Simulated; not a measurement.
Computed results, one entry a study.

```json
{"subject": "Simulated STM of Ti(0001)-(2x2)-Cl, fcc site", "lattice_ang": [[5.9, 0.0, 0.0], [2.95, 5.1095, 0.0], [0.0, 0.0, 26.0856]], "atoms": [["Ti", 0.3333, 0.3333, 0.3259], ["Ti", 0.3333, 0.8333, 0.3259], ["Ti", 0.8333, 0.3333, 0.3259], ["Ti", 0.8333, 0.8333, 0.3259], ["Ti", 0.0, 0.0, 0.4156], ["Ti", 0.0, 0.5, 0.4156], ["Ti", 0.5, 0.0, 0.4156], ["Ti", 0.5, 0.5, 0.4156], ["Ti", 0.3308, 0.3308, 0.5059], ["Ti", 0.3308, 0.8385, 0.5059], ["Ti", 0.8385, 0.3308, 0.5059], ["Ti", 0.8333, 0.8333, 0.5031], ["Ti", 0.9923, 0.9923, 0.5879], ["Ti", 0.9923, 0.5155, 0.5879], ["Ti", 0.5155, 0.9923, 0.5879], ["Ti", 0.5, 0.5, 0.5853], ["Cl", 0.1667, 0.1667, 0.6535]], "method": "plane-wave DFT, PBEsol, built-in PAW; Tersoff-Hamann images (and 3 further levels or steps)", "program": "unnamed code", "settings_of_one_run": "cutoff 420 eV, 12×12×1 k-mesh, Fermi-Dirac occupations, smearing width 0.05 eV, surface Ti(0001)-(2x2)-Cl, fcc site, biases (-0.1, -0.5, -1, 0.1, 0.5, 1) V, heights (3.5) Å", "cost": "6 runs, 12 min in all on 4 threads of Arm Neoverse V1, shared host (the runs of this entry)", "notes": "This run has no spin polarisation although its electron count is odd. The program’s warnings: xc potential rough in thin density. Windows of 0.1 eV or less hold few states of the mesh, so their images are sensitive to sampling. The in-plane cell was held at the value typed in, not relaxed.", "results": {"work_function": "4.17 eV", "filled_states_sample_bias_minus_0p1_v_setpoint_the_mean_density_at_3p5_a": "corrugation 1.0 Å, highest 1.6 Å off the nearest upper atom (Ti)", "filled_states_sample_bias_minus_0p5_v_setpoint_the_mean_density_at_3p5_a": "corrugation 1.0 Å, highest 1.6 Å off the nearest upper atom (Ti)", "filled_states_sample_bias_minus_1_v_setpoint_the_mean_density_at_3p5_a": "corrugation 0.54 Å, highest 1.6 Å off the nearest upper atom (Ti)", "empty_states_sample_bias_plus_0p1_v_setpoint_the_mean_density_at_3p5_a": "corrugation 0.96 Å, highest 1.6 Å off the nearest upper atom (Ti)", "empty_states_sample_bias_plus_0p5_v_setpoint_the_mean_density_at_3p5_a": "corrugation 0.72 Å, highest 1.7 Å off the nearest upper atom (Ti)", "empty_states_sample_bias_plus_1_v_setpoint_the_mean_density_at_3p5_a": "corrugation 0.55 Å, highest 1.6 Å off the nearest upper atom (Ti)"}}
```

[Logs are printed without paths, hosts, clocks, repeated set-up lines and the standing remarks that a program may print on its own settings, such as how far it seeks lower states.]

[Hosts, paths, dates, database ids (printed as entryN), source tags and the programs' standing remarks are cut or masked in the printed files.]
